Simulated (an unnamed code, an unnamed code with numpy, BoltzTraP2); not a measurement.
# Rb3SI (invented, antiperovskite type): Seebeck coefficient, 600 K against p-type doping, fitted and tested on a withheld row

System: Rb3SI (invented, antiperovskite type), 1 I, 1 S and 3 Rb in the cell, space group Pm-3m. Cell as run: a = 6.099, b = 6.099, c = 6.099 Å, angles 90.0, 90.0, 90.0°, 5 atoms. From the study “Band extrema and thermoelectric coefficients of Rb3SI (invented, antiperovskite type)”.

Method: DFT LDA, scalar-relativistic, plane waves, PAW (unnamed code). Settings shared by all rows: cutoff 420 eV. The valence top is 3-fold degenerate, so holes have several branches whose masses depend on direction. Spin–orbit coupling, left out here, would split a branch off, which lowers the hole density of states and the p-type Seebeck coefficient. Semilocal functionals usually give gaps that are too small, and light masses that are too light along with them. Spin–orbit coupling is left out, which can shift and split bands of the heavier elements. The structure was built on a prototype and is not known to exist; its stability against other structures was not tested.

Boltzmann transport in rigid bands with a constant relaxation time, without phonon drag. Mean of the diagonal.

The table, with one value held back:

```csv
p-type doping (cm⁻³),"Seebeck coefficient, 600 K (μV/K)"
1.000e17,953.8
1.000e18,768.2
3.000e18,673.7
1.000e19,570.0
3.000e19,?
1.000e20,373.1
3.000e20,281.6
1.000e21,186.6
```

**Question.** Choose a law, fit it, and give the withheld Seebeck coefficient, 600 K (p-type doping = 3.000e19 cm⁻³).

**Law.** For a non-degenerate semiconductor the Seebeck coefficient moves by (k/e) ln 10 = 198 μV/K for each decade of carriers, a straight line in log10 n. Only rows with |S| over 200 μV/K (a picked bound, near the onset of degeneracy) and past any maximum of |S| are used. In symbols, S = c0 + c1 log10 n, with Seebeck coefficient, 600 K in μV/K.

**Fit.** Least squares on 6 rows: the means are 18.8257 for log10 n and 603.4 for the value; the sums about the means are Sxx = 8.27271 and Sxy = -1607.97. So c1 = Sxy/Sxx = -194.37 and c0 = 603.4 − c1 × 18.8257 = 4262.54.

```csv
p-type doping (cm⁻³),log10 n,computed,fit,computed − fit
1.000e17,17,953.8,958.25,-4.45
1.000e18,18,768.2,763.88,4.32
3.000e18,18.477,673.7,671.17,2.53
1.000e19,19,570.0,569.51,0.49
1.000e20,20,373.1,375.14,-2.04
3.000e20,20.477,281.6,282.43,-0.83
```

The slope is -194 μV/K a decade, 98 % of the non-degenerate 198.

**Prediction.** At p-type doping = 3.000e19 cm⁻³, log10 n = 19.477, so the law predicts 476.80 μV/K. The computed value is 475.7 μV/K, 1.10 below the prediction (0.2 % of it). The row lies between fitted rows, so this is an interpolation. The miss is smaller than the rms residual of the fit, 2.89.

Wall times in the study that this comes from, which may hold more runs than are used here (unnamed code, LDA, Rb3SI, 5 atoms, cutoff 420 eV), all on 4 threads of Intel Xeon Platinum 8259CL at 2.50GHz (Skylake/Cascade Lake), shared host:

| run | k-mesh | dense mesh | runs | wall time |
| --- | --- | --- | --- | --- |
| SCF | 4×4×4 | – | 1 | 1.6 s |
| cell relaxation | 4×4×4 | – | 1 | 13 s |
| cell relaxation | 6×6×6 | – | 2 | 4.7 to 8.3 s each |
| SCF | 6×6×6 | – | 1 | 3.7 s |
| SCF, dense-mesh levels and bands, from a saved state | 6×6×6 | 8×8×8 | 1 | 6.5 s |
| SCF and states at listed k-points, from a saved state | 6×6×6 | – | 1 | 11 s |

[Launcher and loader lines and one remark on files are left out of these logs.]

[Logs are printed without paths, hosts, clocks, repeated set-up lines and the standing remarks that a program may print on its own settings, such as how far it seeks lower states.]

[Hosts, paths, dates, database ids (printed as entryN), source tags and the programs' standing remarks are cut or masked in the printed files.]
